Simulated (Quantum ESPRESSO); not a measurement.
# CeO2 (invented, started as CdI2): band edges, effective masses and transport, part 2 of 6

Wanted: the gap, valleys, effective masses and constant-relaxation-time transport of CeO2 (invented, started as CdI2).

Quantum ESPRESSO 7.5; DFT PBE, scalar-relativistic, plane waves, SSSP efficiency pseudopotentials.

So far, gap on the ground-state mesh (eV): step 2 (a first look on a coarse mesh) 1.22.

**3. Relaxation**

Gaps and masses hang on the geometry, which is therefore relaxed at this level first.

File relax.in:

```
&control
   calculation = 'vc-relax'
   prefix = 'x'
   outdir = './tmp'
   pseudo_dir = './pseudo'
   tprnfor = .true.
   tstress = .true.
   forc_conv_thr = 2.0d-05
   etot_conv_thr = 1.0d-07
   nstep = 40
/
&system
   ibrav = 0
   nat = 3
   ntyp = 2
   ecutwfc = 60.0
   ecutrho = 480.0
   occupations = 'fixed'
   nbnd = 14
/
&electrons
   conv_thr = 1.0d-11
   mixing_beta = 0.7
   electron_maxstep = 100
/
&ions
/
&cell
   press_conv_thr = 0.1
/
ATOMIC_SPECIES
 Ce    140.1160  Ce.upf
 O      15.9990  O.upf
CELL_PARAMETERS angstrom
     3.210261307    0.000000000    0.000000000
    -1.605130654    2.780167845    0.000000000
     0.000000000    0.000000000    5.521170000
ATOMIC_POSITIONS crystal
 Ce     0.000000000   0.000000000   0.000000000
 O      0.333333333   0.666666667   0.237375000
 O      0.666666667   0.333333333   0.762625000
K_POINTS automatic
 9 9 4 0 0 0
```

Run with:

```sh
$ OMP_NUM_THREADS=1 mpirun -n 4 pw.x -nk 4 -in relax.in > relax.out
```

The log of the run:

```text
[banner, memory and clock lines left out]
Program PWSCF v.7.5

     file Ce.upf: wavefunction(s)  6S 0P 5D 0D 4F 0F renormalized
     file O.upf: wavefunction(s)  2P renormalized
     Message from routine setup:
     using ibrav=0 with symmetry is DISCOURAGED, use correct ibrav instead

     G-vector sticks info

     bravais-lattice index     =            0
     lattice parameter (alat)  =       6.0665  a.u.
     unit-cell volume          =     332.5363 (a.u.)^3
     number of atoms/cell      =            3
     number of atomic types    =            2
     number of electrons       =        24.00
     number of Kohn-Sham states=           14
     kinetic-energy cutoff     =      60.0000  Ry
     charge density cutoff     =     480.0000  Ry
     scf convergence threshold =      1.0E-11
     mixing beta               =       0.7000
     number of iterations used =            8  plain     mixing
     energy convergence thresh.=      1.0E-07
     force convergence thresh. =      2.0E-05
     press convergence thresh. =      1.0E-01
     Exchange-correlation= SLA  PW   PBX  PBC
                           (   1   4   3   4   0   0   0)
     nstep                     =           40

     celldm(1)=   6.066515  celldm(2)=   0.000000  celldm(3)=   0.000000
     celldm(4)=   0.000000  celldm(5)=   0.000000  celldm(6)=   0.000000

     crystal axes: (cart. coord. in units of alat)
               a(1) = (   1.000000   0.000000   0.000000 )
               a(2) = (  -0.500000   0.866025   0.000000 )
               a(3) = (   0.000000   0.000000   1.719851 )

     reciprocal axes: (cart. coord. in units 2 pi/alat)
               b(1) = (  1.000000  0.577350 -0.000000 )
               b(2) = (  0.000000  1.154701  0.000000 )
               b(3) = (  0.000000 -0.000000  0.581446 )

     PseudoPot. # 1 for Ce read from file:
     ./pseudo/Ce.upf
     Pseudo is Projector augmented-wave + core cor, Zval = 12.0
     Shape of augmentation charge: BESSEL
     Using radial grid of 1102 points,  8 beta functions with:
                l(1) =   0
                l(2) =   0
                l(3) =   1
                l(4) =   1
                l(5) =   2
                l(6) =   2
                l(7) =   3
                l(8) =   3
     Q(r) pseudized with 0 coefficients

     PseudoPot. # 2 for O  read from file:
     ./pseudo/O.upf
     Pseudo is Projector augmented-wave + core cor, Zval =  6.0
     Shape of augmentation charge: BESSEL
     Using radial grid of 1095 points,  4 beta functions with:
                l(1) =   0
                l(2) =   0
                l(3) =   1
                l(4) =   1
     Q(r) pseudized with 0 coefficients

     atomic species   valence    mass     pseudopotential
     Ce               12.00   140.11600     Ce( 1.00)
     O                 6.00    15.99900     O ( 1.00)

     12 Sym. Ops., with inversion, found

   Cartesian axes

     site n.     atom                  positions (alat units)
         1        Ce     tau(   1) = (   0.0000000   0.0000000   0.0000000  )
         2        O      tau(   2) = (  -0.0000000   0.5773503   0.4082495  )
         3        O      tau(   3) = (   0.5000000   0.2886751   1.3116011  )

     number of k points=    43
                       cart. coord. in units 2pi/alat
        k(    1) = (   0.0000000   0.0000000   0.0000000), wk =   0.0061728
        k(    2) = (   0.0000000   0.0000000   0.1453615), wk =   0.0123457
        k(    3) = (   0.0000000   0.0000000  -0.2907229), wk =   0.0061728
        k(    4) = (   0.0000000   0.1283001   0.0000000), wk =   0.0370370
        k(    5) = (   0.0000000   0.1283001   0.1453615), wk =   0.0370370
        k(    6) = (   0.0000000   0.1283001  -0.2907229), wk =   0.0370370
        k(    7) = (   0.0000000   0.2566001   0.0000000), wk =   0.0370370
        k(    8) = (   0.0000000   0.2566001   0.1453615), wk =   0.0370370
        k(    9) = (   0.0000000   0.2566001  -0.2907229), wk =   0.0370370
        k(   10) = (   0.0000000   0.3849002   0.0000000), wk =   0.0370370
        k(   11) = (   0.0000000   0.3849002   0.1453615), wk =   0.0370370
        k(   12) = (   0.0000000   0.3849002  -0.2907229), wk =   0.0370370
        k(   13) = (   0.0000000   0.5132002   0.0000000), wk =   0.0370370
        k(   14) = (   0.0000000   0.5132002   0.1453615), wk =   0.0370370
        k(   15) = (   0.0000000   0.5132002  -0.2907229), wk =   0.0370370
        k(   16) = (   0.1111111   0.1924501   0.0000000), wk =   0.0370370
[...]
Dense  grid:    58993 G-vectors     FFT dimensions: (  45,  45,  75)

     Smooth grid:    20841 G-vectors     FFT dimensions: (  30,  30,  54)

     Initial potential from superposition of free atoms

     starting charge      23.9930, renormalised to      24.0000
     Starting wfcs are   40 randomized atomic wfcs
     Checking if some PAW data can be deallocated...

     per-process dynamical memory:    65.9 Mb

     Self-consistent Calculation

     iteration #  1     ecut=    60.00 Ry     beta= 0.70
     Davidson diagonalization with overlap
     ethr =  1.00E-02,  avg # of iterations =  2.0

     total energy              =    -563.17103670 Ry
     estimated scf accuracy    <       1.74291745 Ry

     iteration #  2     ecut=    60.00 Ry     beta= 0.70
     Davidson diagonalization with overlap
     ethr =  7.26E-03,  avg # of iterations =  7.1

     total energy              =    -558.52233528 Ry
     estimated scf accuracy    <      95.01385756 Ry

     iteration #  3     ecut=    60.00 Ry     beta= 0.70
     Davidson diagonalization with overlap
     ethr =  7.26E-03,  avg # of iterations =  9.8

     total energy              =    -564.64093647 Ry
     estimated scf accuracy    <       1.39468444 Ry

     iteration #  4     ecut=    60.00 Ry     beta= 0.70
     Davidson diagonalization with overlap
     ethr =  5.81E-03,  avg # of iterations =  2.8

     total energy              =    -565.18508441 Ry
     estimated scf accuracy    <       0.31161918 Ry

     iteration #  5     ecut=    60.00 Ry     beta= 0.70
     Davidson diagonalization with overlap
     ethr =  1.30E-03,  avg # of iterations =  8.6

     total energy              =    -565.59523494 Ry
     estimated scf accuracy    <       0.34319479 Ry

     iteration #  6     ecut=    60.00 Ry     beta= 0.70
     Davidson diagonalization with overlap
     ethr =  1.30E-03,  avg # of iterations =  2.1

     total energy              =    -565.57621261 Ry
     estimated scf accuracy    <       0.39925701 Ry

     iteration #  7     ecut=    60.00 Ry     beta= 0.70
     Davidson diagonalization with overlap
[...]
Dense  grid:    73685 G-vectors     FFT dimensions: (  48,  48,  72)

     Smooth grid:    26067 G-vectors     FFT dimensions: (  36,  36,  54)

     Initial potential from superposition of free atoms

     starting charge      23.9930, renormalised to      24.0000
     Starting wfcs are   40 randomized atomic wfcs
     Checking if some PAW data can be deallocated...

     per-process dynamical memory:    74.1 Mb

     Self-consistent Calculation

[...]
c_bands:  1 eigenvalues not converged
     c_bands:  1 eigenvalues not converged
     c_bands:  2 eigenvalues not converged
     c_bands:  1 eigenvalues not converged
     c_bands:  2 eigenvalues not converged
     c_bands:  1 eigenvalues not converged
     c_bands:  1 eigenvalues not converged
     c_bands:  1 eigenvalues not converged
[...]
c_bands:  1 eigenvalues not converged
[...]
total energy              =    -565.78564844 Ry
[...]
iteration # 47     ecut=    60.00 Ry     beta= 0.70
     Davidson diagonalization with overlap
     ethr =  1.00E-13,  avg # of iterations =  1.0

     total energy              =    -565.78564844 Ry
     estimated scf accuracy    <          4.5E-13 Ry

     iteration # 48     ecut=    60.00 Ry     beta= 0.70
     Davidson diagonalization with overlap
     ethr =  1.00E-13,  avg # of iterations =  1.0

     total energy              =    -565.78564844 Ry
     estimated scf accuracy    <          3.0E-13 Ry

     iteration # 49     ecut=    60.00 Ry     beta= 0.70
     Davidson diagonalization with overlap
     ethr =  1.00E-13,  avg # of iterations =  1.0

     total energy              =    -565.78564844 Ry
     estimated scf accuracy    <          4.9E-13 Ry

     iteration # 50     ecut=    60.00 Ry     beta= 0.70
     Davidson diagonalization with overlap
     ethr =  1.00E-13,  avg # of iterations =  1.0

     total energy              =    -565.78564844 Ry
     estimated scf accuracy    <          2.7E-13 Ry

     iteration # 51     ecut=    60.00 Ry     beta= 0.70
     Davidson diagonalization with overlap
     ethr =  1.00E-13,  avg # of iterations =  1.0

     total energy              =    -565.78564844 Ry
     estimated scf accuracy    <          3.2E-13 Ry

     iteration # 52     ecut=    60.00 Ry     beta= 0.70
     Davidson diagonalization with overlap
     ethr =  1.00E-13,  avg # of iterations =  1.0

     total energy              =    -565.78564844 Ry
     estimated scf accuracy    <          3.5E-13 Ry

     iteration # 53     ecut=    60.00 Ry     beta= 0.70
     Davidson diagonalization with overlap
     ethr =  1.00E-13,  avg # of iterations =  1.0

     total energy              =    -565.78564844 Ry
     estimated scf accuracy    <          3.2E-13 Ry

     iteration # 54     ecut=    60.00 Ry     beta= 0.70
     Davidson diagonalization with overlap
     ethr =  1.00E-13,  avg # of iterations =  1.0

     End of self-consistent calculation

[...]
k =-0.0000-0.0000-0.2964 (  3326 PWs)   bands (ev):

[...]
k =-0.0000 0.1137 0.0000 (  3279 PWs)   bands (ev):

[...]
k =-0.0000 0.1137 0.1482 (  3269 PWs)   bands (ev):

[...]
k =-0.0000 0.2275 0.0000 (  3265 PWs)   bands (ev):

[...]
k =-0.0000 0.2275 0.1482 (  3270 PWs)   bands (ev):

[...]
k =-0.0000 0.3412 0.0000 (  3252 PWs)   bands (ev):

[...]
k =-0.0000 0.3412 0.1482 (  3250 PWs)   bands (ev):

[...]
k =-0.0000 0.4549 0.0000 (  3240 PWs)   bands (ev):

[...]
k =-0.0000 0.4549 0.1482 (  3244 PWs)   bands (ev):

[...]
k =-0.0000 0.4549-0.2964 (  3260 PWs)   bands (ev):

[...]
k = 0.0985 0.1706-0.2964 (  3258 PWs)   bands (ev):

[...]
k = 0.0985 0.2843-0.2964 (  3258 PWs)   bands (ev):

[...]
k = 0.0985 0.3981-0.2964 (  3252 PWs)   bands (ev):

[...]
k = 0.0985 0.5118 0.0000 (  3256 PWs)   bands (ev):

[...]
k = 0.0985 0.5118 0.1482 (  3249 PWs)   bands (ev):

[...]
k = 0.0985 0.5118-0.2964 (  3244 PWs)   bands (ev):

[...]
k = 0.1970 0.3412 0.0000 (  3250 PWs)   bands (ev):

[...]
k = 0.1970 0.3412 0.1482 (  3256 PWs)   bands (ev):

[...]
k = 0.1970 0.3412-0.2964 (  3256 PWs)   bands (ev):

[...]
k = 0.1970 0.4549 0.0000 (  3262 PWs)   bands (ev):

[...]
k = 0.1970 0.4549 0.1482 (  3257 PWs)   bands (ev):

[...]
k = 0.1970 0.4549-0.2964 (  3244 PWs)   bands (ev):

[...]
k = 0.2955 0.5118 0.0000 (  3252 PWs)   bands (ev):

[...]
k = 0.2955 0.5118 0.1482 (  3261 PWs)   bands (ev):

[...]
k = 0.2955 0.5118-0.2964 (  3252 PWs)   bands (ev):

   -27.4742 -13.1823 -13.1823 -10.3016  -8.1724  -8.1724   2.9389   3.4225
[...]
k =-0.0000 0.1137-0.1482 (  3269 PWs)   bands (ev):

   -27.7231 -12.4554 -11.7258  -9.9131  -9.2018  -8.2931   1.7029   1.7895
[...]
k =-0.0000 0.2275-0.1482 (  3270 PWs)   bands (ev):

   -27.6521 -12.7432 -12.1365 -10.0454  -9.0132  -8.0756   2.0943   2.3340
[...]
k =-0.0000 0.3412-0.1482 (  3250 PWs)   bands (ev):

   -27.5690 -13.4628 -11.7654 -10.1886  -9.6492  -7.3869   2.2202   2.4972
     3.2657   3.6285   4.1427   4.2960   6.8229   6.8476

          k =-0.0000 0.4549-0.1482 (  3244 PWs)   bands (ev):

   -27.5135 -13.8621 -11.3247 -10.2784 -10.2561  -6.9977   1.9562   2.7148
     3.8801   3.9301   4.2113   4.2379   6.8217   6.8437

          k =-0.0985 0.2843-0.1482 (  3259 PWs)   bands (ev):

   -27.5965 -13.1341 -12.1160 -10.2661  -8.9877  -7.8201   2.4198   2.4961
     2.8520   3.5413   4.0056   4.3132   6.8004   6.8728

          k =-0.0985 0.3981-0.1482 (  3260 PWs)   bands (ev):

   -27.5267 -13.6447 -11.9086 -10.3750  -9.4400  -7.3123   2.2295   2.7751
     3.5124   3.7705   4.1149   4.3173   6.8357   6.8743

          k =-0.1970 0.4549-0.1482 (  3257 PWs)   bands (ev):

   -27.4892 -13.5587 -12.5663 -10.3392  -8.8265  -7.6165   2.5745   3.2118
     3.4659   3.9112   3.9592   4.2064   6.8679   6.9127

     highest occupied, lowest unoccupied level (ev):     4.3769    6.6758

!    total energy              =    -565.78564844 Ry
     total all-electron energy =      -783.479433 Ry
     estimated scf accuracy    <          5.3E-14 Ry

     The total energy is the sum of the following terms:
     one-electron contribution =     -80.08606447 Ry
     hartree contribution      =      53.72421880 Ry
     xc contribution           =     -28.67730274 Ry
     ewald contribution        =     -86.94479181 Ry
     one-center paw contrib.   =    -423.80170823 Ry

     convergence has been achieved in  54 iterations

     Forces acting on atoms (cartesian axes, Ry/au):

     atom    1 type  1   force =     0.00000000    0.00000000    0.00000000
     atom    2 type  2   force =    -0.00000000    0.00000000   -0.00003935
     atom    3 type  2   force =     0.00000000    0.00000000    0.00003935

     Total force =     0.000056     Total SCF correction =     0.000000

     Computing stress (Cartesian axis) and pressure

          total   stress  (Ry/bohr**3)                   (kbar)     P=       -1.21
  -0.00000932  -0.00000000  -0.00000000           -1.37       -0.00       -0.00
  -0.00000000  -0.00000932  -0.00000000           -0.00       -1.37       -0.00
  -0.00000000  -0.00000000  -0.00000599           -0.00       -0.00       -0.88

     XML data file, charge density, pseudopotentials, collected wavefunctions
```

Run time: 13 min. Hardware: 4 MPI ranks of Arm Neoverse V2, shared host; peak memory 0.25 GiB.

Step by step:

```csv
step,energy less that of the first step (eV),largest force (eV/Å),volume (Å³)
1,0.0000,2.0445,49.28
2,-1.0384,2.2718,52.96
3,-1.9118,1.3060,55.19
4,-2.0430,0.6069,54.45
5,-2.0687,0.2182,53.48
6,-2.0719,0.0895,53.13
7,-2.0729,0.0682,53.15
8,-2.0740,0.0553,53.27
9,-2.0756,0.0426,53.48
10,-2.0780,0.0284,53.85
11,-2.0811,0.0119,54.43
12,-2.0850,0.0068,55.35
13,-2.0892,0.0255,56.78
14,-2.0925,0.0372,58.98
15,-2.0933,0.0176,60.21
16,-2.0936,0.0033,61.02
17,-2.0936,0.0001,61.35
18,-2.0936,0.0006,61.45
19,-2.0936,0.0005,61.52
20,-2.0936,0.0002,61.52
21,-2.1026,0.0010,61.52
```

```csv
cell as run,before,after,change
a (Å),3.210,3.621,+12.8 %
b (Å),3.210,3.621,+12.8 %
c (Å),5.521,5.416,-1.9 %
volume (Å³/atom),16.43,20.51,+24.8 %
```

The atoms that moved most (Å, as changes of fractional coordinates times the final cell):

```csv
atom,dx,dy,dz,length
O3,0.000,0.000,0.380,0.380
O2,0.000,0.000,-0.380,0.380
```

Final coordinates:

```cif
data_structure
_symmetry_space_group_name_H-M 'P 1'
_symmetry_Int_Tables_number 1
_cell_length_a 3.6215
_cell_length_b 3.6215
_cell_length_c 5.4161
_cell_angle_alpha 90.000
_cell_angle_beta 90.000
_cell_angle_gamma 120.000
_cell_volume 61.52
loop_
_atom_site_label
_atom_site_type_symbol
_atom_site_fract_x
_atom_site_fract_y
_atom_site_fract_z
_atom_site_occupancy
Ce1 Ce 0.00000 0.00000 0.00000 1
O2 O 0.33333 0.66667 0.16721 1
O3 O 0.66667 0.33333 0.83279 1
```

This step gave:

- free energy: -7697.9059 eV
- energy per atom: -2565.9686 eV
- volume per atom: 20.51 Å³
- pressure: -0.1207 GPa
- gap on the ground-state mesh: 2.299 eV

The relaxation ends with a largest force of 0.0010 eV/Å.

[end of part 2 of 6]

[Launcher and loader lines and one remark on files are left out of these logs.]

[Logs are printed without paths, hosts, clocks, repeated set-up lines and the standing remarks that a program may print on its own settings, such as how far it seeks lower states.]

[Hosts, paths, dates, database ids (printed as entryN), source tags and the programs' standing remarks are cut or masked in the printed files.]
